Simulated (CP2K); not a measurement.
# Near-edge X-ray absorption of chloroform by TDDFT, part 2 of 3

Wanted: line positions and strengths at the C K and Cl L₂,₃ edges of chloroform.

CP2K 2026.2; core excitations of chloroform by linear-response TDDFT with core-valence separation.

So far. Step 2 (Relaxing the start structure): The optimisation converged. Bond lengths (Å): Cl1–C2 1.780, C2–Cl3 1.780, C2–Cl4 1.779, C–H 1.092. Step 4 (GW2X correction, C K edge): Against PBEh(45%) in aug-pc-2, the leading line moves by +4.34 eV, to 290.12 eV.

### 6. GW2X correction, Cl L₂,₃ edge

Level of this step: core excitations by linear-response TDDFT with core-valence separation, all-electron GAPW, PBEh(45%), GW2X correction of the core level, spin-orbit coupling (CP2K).

Changed: GW2X switched on. The orbitals of the earlier run with this functional and basis are copied in, so most of the SCF is skipped.

run.inp

```
&GLOBAL
  PROJECT mol
  RUN_TYPE ENERGY
  PRINT_LEVEL LOW
  PREFERRED_DIAG_LIBRARY SCALAPACK
&END GLOBAL
&FORCE_EVAL
  &DFT
    BASIS_SET_FILE_NAME EMSL_BASIS_SETS
    POTENTIAL_FILE_NAME POTENTIAL
    AUTO_BASIS RI_XAS MEDIUM
    CHARGE 0
    &MGRID
      CUTOFF 300
      REL_CUTOFF 50
      NGRIDS 5
    &END MGRID
    &QS
      METHOD GAPW
    &END QS
    &POISSON
      PERIODIC NONE
      PSOLVER WAVELET
    &END POISSON
    &SCF
      SCF_GUESS RESTART
      EPS_SCF 1.0E-07
      MAX_SCF 60
    &END SCF
    &RELATIVISTIC
      METHOD ZORA
      ZORA_TYPE MP
      TRANSFORMATION ATOM
    &END RELATIVISTIC
    &XC
      &XC_FUNCTIONAL
        &HYB_GGA_XC_PBEH
          _BETA 0.45
        &END HYB_GGA_XC_PBEH
      &END XC_FUNCTIONAL
      &HF
        FRACTION 0.45
        &MEMORY
          MAX_MEMORY 3000
        &END MEMORY
      &END HF
    &END XC
    &XAS_TDP
      &DONOR_STATES
        DEFINE_EXCITED BY_INDEX
        ATOM_LIST 1
        STATE_TYPES 2p
        N_SEARCH 16
        LOCALIZE
      &END DONOR_STATES
      TAMM_DANCOFF T
      N_EXCITED 16
      EXCITATIONS RCS_SINGLET
      EXCITATIONS RCS_TRIPLET
      SOC
      GRID Cl 150 200
      &KERNEL
        RI_REGION 3
        &XC_FUNCTIONAL
          &HYB_GGA_XC_PBEH
            _BETA 0.45
          &END HYB_GGA_XC_PBEH
        &END XC_FUNCTIONAL
        &EXACT_EXCHANGE
          FRACTION 0.45
        &END EXACT_EXCHANGE
      &END KERNEL
      &GW2X
      &END GW2X
    &END XAS_TDP
    &LOCALIZE
    &END LOCALIZE
  &END DFT
  &SUBSYS
    &CELL
      ABC 11 11 11
      PERIODIC NONE
    &END CELL
    &TOPOLOGY
      &CENTER_COORDINATES
      &END CENTER_COORDINATES
    &END TOPOLOGY
    &COORD
      Cl   -0.806828    1.493664   -0.427756
      C     0.003031    0.001325    0.105424
      Cl   -0.909888   -1.441612   -0.397785
      Cl    1.683303   -0.064349   -0.476643
      H     0.030382    0.010972    1.196760
    &END COORD
    &KIND Cl
      BASIS_SET aug-pc-2
      POTENTIAL ALL
    &END KIND
    &KIND C
      BASIS_SET aug-pc-2
      POTENTIAL ALL
    &END KIND
    &KIND H
      BASIS_SET aug-pc-2
      POTENTIAL ALL
    &END KIND
  &END SUBSYS
&END FORCE_EVAL
```

The run is started by

```sh
$ OMP_NUM_THREADS=2 cp2k.psmp -i run.inp -o run.out
```

Numbers of over 12 decimals in the logs are rounded to 6 here.

The log of the run:

```text
 [... SCF ...]
 Total energy:                                             -1424.914996
 [...]
  # Start of calculations for donor state of type 2p for atom   1 of kind Cl
    The following localized MO(s) have been associated with the donor state(s)
    based on the overlap with the components of a minimal STO basis:
                                             Spin   MO index     overlap(sum)
                                                1          9          1.57882
[...]
First SOC XAS excitation energy (eV):                    200.866242
    Ionization potentials for XPS (GW2X + SOC):              208.257395
                                                             206.811897
                                                             206.678837
  !===========================================================================!
  !     End of TDDFPT driven X-rays absorption spectroscopy calculations      !
  !===========================================================================!
 ENERGY| Total FORCE_EVAL ( QS ) energy [hartree]          -1422.911786
```

Run time: 48 s. Hardware: 2 threads of Arm Neoverse V2, shared host; peak memory 3 GiB.

The closing ENERGY line (-1422.912 Ha) differs from the SCF total energy (-1424.915 Ha); it is printed after the GW2X step and isn't used here.

The lowest line over the strength cut lies at 201.09 eV, against 198.51 eV (PBEh(45%), aug-pc-2).

Core ionisation energies at this level: Cl1 206.68/206.81/208.26 eV; the 2p½ level lies 1.51 eV above the 2p3/2 pair.

### 7. Another functional, C K edge

Changed: functional from PBEh(45%) to PBE.

run.inp

```
&GLOBAL
  PROJECT mol
  RUN_TYPE ENERGY
  PRINT_LEVEL LOW
  PREFERRED_DIAG_LIBRARY SCALAPACK
&END GLOBAL
&FORCE_EVAL
  &DFT
    BASIS_SET_FILE_NAME EMSL_BASIS_SETS
    POTENTIAL_FILE_NAME POTENTIAL
    AUTO_BASIS RI_XAS MEDIUM
    CHARGE 0
    &MGRID
      CUTOFF 300
      REL_CUTOFF 50
      NGRIDS 5
    &END MGRID
    &QS
      METHOD GAPW
    &END QS
    &POISSON
      PERIODIC NONE
      PSOLVER WAVELET
    &END POISSON
    &SCF
      SCF_GUESS ATOMIC
      EPS_SCF 1.0E-07
      MAX_SCF 60
    &END SCF
    &XC
      &XC_FUNCTIONAL
        &PBE
        &END PBE
      &END XC_FUNCTIONAL
    &END XC
    &XAS_TDP
      &DONOR_STATES
        DEFINE_EXCITED BY_INDEX
        ATOM_LIST 2
        STATE_TYPES 1s
        N_SEARCH 16
        LOCALIZE
      &END DONOR_STATES
      TAMM_DANCOFF T
      N_EXCITED 30
      GRID C 150 200
      &KERNEL
        RI_REGION 3
        &XC_FUNCTIONAL
          &PBE
          &END PBE
        &END XC_FUNCTIONAL
      &END KERNEL
    &END XAS_TDP
    &LOCALIZE
    &END LOCALIZE
  &END DFT
  &SUBSYS
    &CELL
      ABC 11 11 11
      PERIODIC NONE
    &END CELL
    &TOPOLOGY
      &CENTER_COORDINATES
      &END CENTER_COORDINATES
    &END TOPOLOGY
    &COORD
      Cl   -0.806828    1.493664   -0.427756
      C     0.003031    0.001325    0.105424
      Cl   -0.909888   -1.441612   -0.397785
      Cl    1.683303   -0.064349   -0.476643
      H     0.030382    0.010972    1.196760
    &END COORD
    &KIND Cl
      BASIS_SET aug-pc-2
      POTENTIAL ALL
    &END KIND
    &KIND C
      BASIS_SET aug-pc-2
      POTENTIAL ALL
    &END KIND
    &KIND H
      BASIS_SET aug-pc-2
      POTENTIAL ALL
    &END KIND
  &END SUBSYS
&END FORCE_EVAL
```

The log of the run:

```text
 [... SCF ...]
 Total energy:                                             -1418.781671
 [...]
  # Start of calculations for donor state of type 1s for atom   2 of kind C
    The following localized MO(s) have been associated with the donor state(s)
    based on the overlap with the components of a minimal STO basis:
                                             Spin   MO index     overlap(sum)
                                                1          4          0.99985
    The next best overlap for spin 1 is 0.00000 for MO with index    1
    Mulliken population analysis retricted to the associated MO(s) yields:
                                                  Spin  MO index     charge
                                                     1         4      1.001
    Calculations done:
    First singlet XAS excitation energy (eV):                272.608434
  !===========================================================================!
  !     End of TDDFPT driven X-rays absorption spectroscopy calculations      !
  !===========================================================================!
 ENERGY| Total FORCE_EVAL ( QS ) energy [hartree]          -1418.781671
```

Wall time 24 s (2 threads); peak memory 1.3 GiB.

For C2 the rule picks another line of the list in the two runs, so no shift is given.

### 8. Another functional, Cl L₂,₃ edge

Changed: functional from PBEh(45%) to PBE.

run.inp

```
&GLOBAL
  PROJECT mol
  RUN_TYPE ENERGY
  PRINT_LEVEL LOW
  PREFERRED_DIAG_LIBRARY SCALAPACK
&END GLOBAL
&FORCE_EVAL
  &DFT
    BASIS_SET_FILE_NAME EMSL_BASIS_SETS
    POTENTIAL_FILE_NAME POTENTIAL
    AUTO_BASIS RI_XAS MEDIUM
    CHARGE 0
    &MGRID
      CUTOFF 300
      REL_CUTOFF 50
      NGRIDS 5
    &END MGRID
    &QS
      METHOD GAPW
    &END QS
    &POISSON
      PERIODIC NONE
      PSOLVER WAVELET
    &END POISSON
    &SCF
      SCF_GUESS ATOMIC
      EPS_SCF 1.0E-07
      MAX_SCF 60
    &END SCF
    &RELATIVISTIC
      METHOD ZORA
      ZORA_TYPE MP
      TRANSFORMATION ATOM
    &END RELATIVISTIC
    &XC
      &XC_FUNCTIONAL
        &PBE
        &END PBE
      &END XC_FUNCTIONAL
    &END XC
    &XAS_TDP
      &DONOR_STATES
        DEFINE_EXCITED BY_INDEX
        ATOM_LIST 1
        STATE_TYPES 2p
        N_SEARCH 16
        LOCALIZE
      &END DONOR_STATES
      TAMM_DANCOFF T
      N_EXCITED 16
      EXCITATIONS RCS_SINGLET
      EXCITATIONS RCS_TRIPLET
      SOC
      GRID Cl 150 200
      &KERNEL
        RI_REGION 3
        &XC_FUNCTIONAL
          &PBE
          &END PBE
        &END XC_FUNCTIONAL
      &END KERNEL
    &END XAS_TDP
    &LOCALIZE
    &END LOCALIZE
  &END DFT
  &SUBSYS
    &CELL
      ABC 11 11 11
      PERIODIC NONE
    &END CELL
    &TOPOLOGY
      &CENTER_COORDINATES
      &END CENTER_COORDINATES
    &END TOPOLOGY
    &COORD
      Cl   -0.806828    1.493664   -0.427756
      C     0.003031    0.001325    0.105424
      Cl   -0.909888   -1.441612   -0.397785
      Cl    1.683303   -0.064349   -0.476643
      H     0.030382    0.010972    1.196760
    &END COORD
    &KIND Cl
      BASIS_SET aug-pc-2
      POTENTIAL ALL
    &END KIND
    &KIND C
      BASIS_SET aug-pc-2
      POTENTIAL ALL
    &END KIND
    &KIND H
      BASIS_SET aug-pc-2
      POTENTIAL ALL
    &END KIND
  &END SUBSYS
&END FORCE_EVAL
```

The log of the run:

```text
 [... SCF ...]
 Total energy:                                             -1424.735135
 [...]
  # Start of calculations for donor state of type 2p for atom   1 of kind Cl
    The following localized MO(s) have been associated with the donor state(s)
    based on the overlap with the components of a minimal STO basis:
                                             Spin   MO index     overlap(sum)
                                                1          9          1.57803
[...]
1        15      1.000
    Calculations done:
    First singlet XAS excitation energy (eV):                189.230149
    First triplet XAS excitation energy (eV):                189.149078
    First SOC XAS excitation energy (eV):                    188.623843
  !===========================================================================!
  !     End of TDDFPT driven X-rays absorption spectroscopy calculations      !
  !===========================================================================!
 ENERGY| Total FORCE_EVAL ( QS ) energy [hartree]          -1424.735135
```

Run time: 28 s. Hardware: 2 threads; peak memory 1.3 GiB.

The lowest line over the strength cut lies at 188.66 eV, against 198.51 eV (PBEh(45%), aug-pc-2).

### 9. Another basis, C K edge

Changed: basis from aug-pc-2 to pc-2.

run.inp

```
&GLOBAL
  PROJECT mol
  RUN_TYPE ENERGY
  PRINT_LEVEL LOW
  PREFERRED_DIAG_LIBRARY SCALAPACK
&END GLOBAL
&FORCE_EVAL
  &DFT
    BASIS_SET_FILE_NAME EMSL_BASIS_SETS
    POTENTIAL_FILE_NAME POTENTIAL
    AUTO_BASIS RI_XAS MEDIUM
    CHARGE 0
    &MGRID
      CUTOFF 300
      REL_CUTOFF 50
      NGRIDS 5
    &END MGRID
    &QS
      METHOD GAPW
    &END QS
    &POISSON
      PERIODIC NONE
      PSOLVER WAVELET
    &END POISSON
    &SCF
      SCF_GUESS ATOMIC
      EPS_SCF 1.0E-07
      MAX_SCF 60
    &END SCF
    &XC
      &XC_FUNCTIONAL
        &HYB_GGA_XC_PBEH
          _BETA 0.45
        &END HYB_GGA_XC_PBEH
      &END XC_FUNCTIONAL
      &HF
        FRACTION 0.45
        &MEMORY
          MAX_MEMORY 3000
        &END MEMORY
      &END HF
    &END XC
    &XAS_TDP
      &DONOR_STATES
        DEFINE_EXCITED BY_INDEX
        ATOM_LIST 2
        STATE_TYPES 1s
        N_SEARCH 16
        LOCALIZE
      &END DONOR_STATES
      TAMM_DANCOFF T
      N_EXCITED 30
      GRID C 150 200
      &KERNEL
        RI_REGION 3
        &XC_FUNCTIONAL
          &HYB_GGA_XC_PBEH
            _BETA 0.45
          &END HYB_GGA_XC_PBEH
        &END XC_FUNCTIONAL
        &EXACT_EXCHANGE
          FRACTION 0.45
        &END EXACT_EXCHANGE
      &END KERNEL
    &END XAS_TDP
    &LOCALIZE
    &END LOCALIZE
  &END DFT
  &SUBSYS
    &CELL
      ABC 11 11 11
      PERIODIC NONE
    &END CELL
    &TOPOLOGY
      &CENTER_COORDINATES
      &END CENTER_COORDINATES
    &END TOPOLOGY
    &COORD
      Cl   -0.806828    1.493664   -0.427756
      C     0.003031    0.001325    0.105424
      Cl   -0.909888   -1.441612   -0.397785
      Cl    1.683303   -0.064349   -0.476643
      H     0.030382    0.010972    1.196760
    &END COORD
    &KIND Cl
      BASIS_SET pc-2
      POTENTIAL ALL
    &END KIND
    &KIND C
      BASIS_SET pc-2
      POTENTIAL ALL
    &END KIND
    &KIND H
      BASIS_SET pc-2
      POTENTIAL ALL
    &END KIND
  &END SUBSYS
&END FORCE_EVAL
```

The log of the run:

```text
 [... SCF ...]
 Total energy:                                             -1418.965712
 [...]
  # Start of calculations for donor state of type 1s for atom   2 of kind C
    The following localized MO(s) have been associated with the donor state(s)
    based on the overlap with the components of a minimal STO basis:
                                             Spin   MO index     overlap(sum)
                                                1          4          0.99872
    The next best overlap for spin 1 is 0.00000 for MO with index    1
    Mulliken population analysis retricted to the associated MO(s) yields:
                                                  Spin  MO index     charge
                                                     1         4      0.999
    Calculations done:
    First singlet XAS excitation energy (eV):                285.817761
  !===========================================================================!
  !     End of TDDFPT driven X-rays absorption spectroscopy calculations      !
  !===========================================================================!
 ENERGY| Total FORCE_EVAL ( QS ) energy [hartree]          -1418.965712
```

The job ended after 43 s (2 threads; peak memory 1.4 GiB; 63 s of CPU time).

Against PBEh(45%) in aug-pc-2, the leading line moves by +0.04 eV, to 285.82 eV. The next line of C2 over the strength cut lies 2.64 eV higher, against 2.56.

```csv
atom,energy (eV),states,"strength, one atom"
C2 (bonded to 3 Cl and H),285.82,3,0.1850
,288.46,1,0.0225
,292.66,2,0.0132
,293.24,1,0.0120
```

[end of part 2 of 3]

[Banner, clock and machine lines of the logs are left out without a mark of their own.]

[Logs are printed without paths, hosts, clocks, repeated set-up lines and the standing remarks that a program may print on its own settings, such as how far it seeks lower states.]

[Hosts, paths, dates, database ids (printed as entryN), source tags and the programs' standing remarks are cut or masked in the printed files.]
